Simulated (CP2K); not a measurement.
Consider pyrrolidine at its PBE geometry (Å).

```xyz
14

C    -0.2239   -1.1599    0.1285
C     1.1225   -0.3856    0.0786
C     0.7046    1.1091    0.0381
N    -0.6861    1.1592   -0.4512
C    -1.3085   -0.0497    0.1192
H    -0.3320   -1.8127   -0.7482
H    -0.3032   -1.8007    1.0168
H     1.6928   -0.6521   -0.8216
H     1.7635   -0.6073    0.9422
H     0.7238    1.5354    1.0539
H     1.3555    1.7304   -0.5903
H    -0.6768    1.0716   -1.4710
H    -2.2101   -0.3207   -0.4447
H    -1.6221    0.1830    1.1497
```

Method: CP2K XAS_TDP, all-electron GAPW, PBEh(45%), aug-cc-pVDZ, TDA, GW2X-corrected core level, no relativity.

Question: Where do the C K-edge lines lie, and how strong are they?

Leading lines: C1 289.47 eV and C3 290.19 eV. The leading line of an atom is its first one with 35 % of the strongest within 2.5 eV of its lowest line over the strength cut. Core ionisation energies at this level: C1 291.56 and C3 292.27 eV.

The first six lines of each atom with a strength over 0.0015:

| atom | energy (eV) | states | strength, one atom | above the computed threshold |
| --- | --- | --- | --- | --- |
| C1 (bonded to 2 C and 2 H), 2 alike | 289.47 | 1 | 0.0086 |  |
|  | 289.92 | 1 | 0.0164 |  |
|  | 290.63 | 1 | 0.0023 |  |
|  | 291.25 | 1 | 0.0034 |  |
|  | 291.35 | 1 | 0.0031 |  |
|  | 291.85 | 1 | 0.0015 | yes |
| C3 (bonded to C, N and 2 H), 2 alike | 290.19 | 1 | 0.0101 |  |
|  | 290.73 | 1 | 0.0149 |  |
|  | 291.20 | 1 | 0.0066 |  |
|  | 291.42 | 1 | 0.0039 |  |
|  | 291.86 | 1 | 0.0039 |  |
|  | 292.08 | 1 | 0.0043 |  |

Lines are vertical, at one geometry, with no vibrational structure. GW2X ionisation energies and lines can be off by 1 to 2 eV either way, and a good line position may hide errors that cancel. These values hold no scalar relativity, about 0.1 eV for C 1s. Rydberg lines, and the discretised continuum above threshold, depend on the basis and the box.

The run (CP2K, core-level spectrum, PBEh(45%), all-electron, C4H9N, 14 atoms, basis aug-cc-pVDZ) took 26 s on 2 threads of Arm Neoverse V2, shared host.

[Banner, clock and machine lines of the logs are left out without a mark of their own.]

[Logs are printed without paths, hosts, clocks, repeated set-up lines and the standing remarks that a program may print on its own settings, such as how far it seeks lower states.]

[Hosts, paths, dates, database ids (printed as entryN), source tags and the programs' standing remarks are cut or masked in the printed files.]
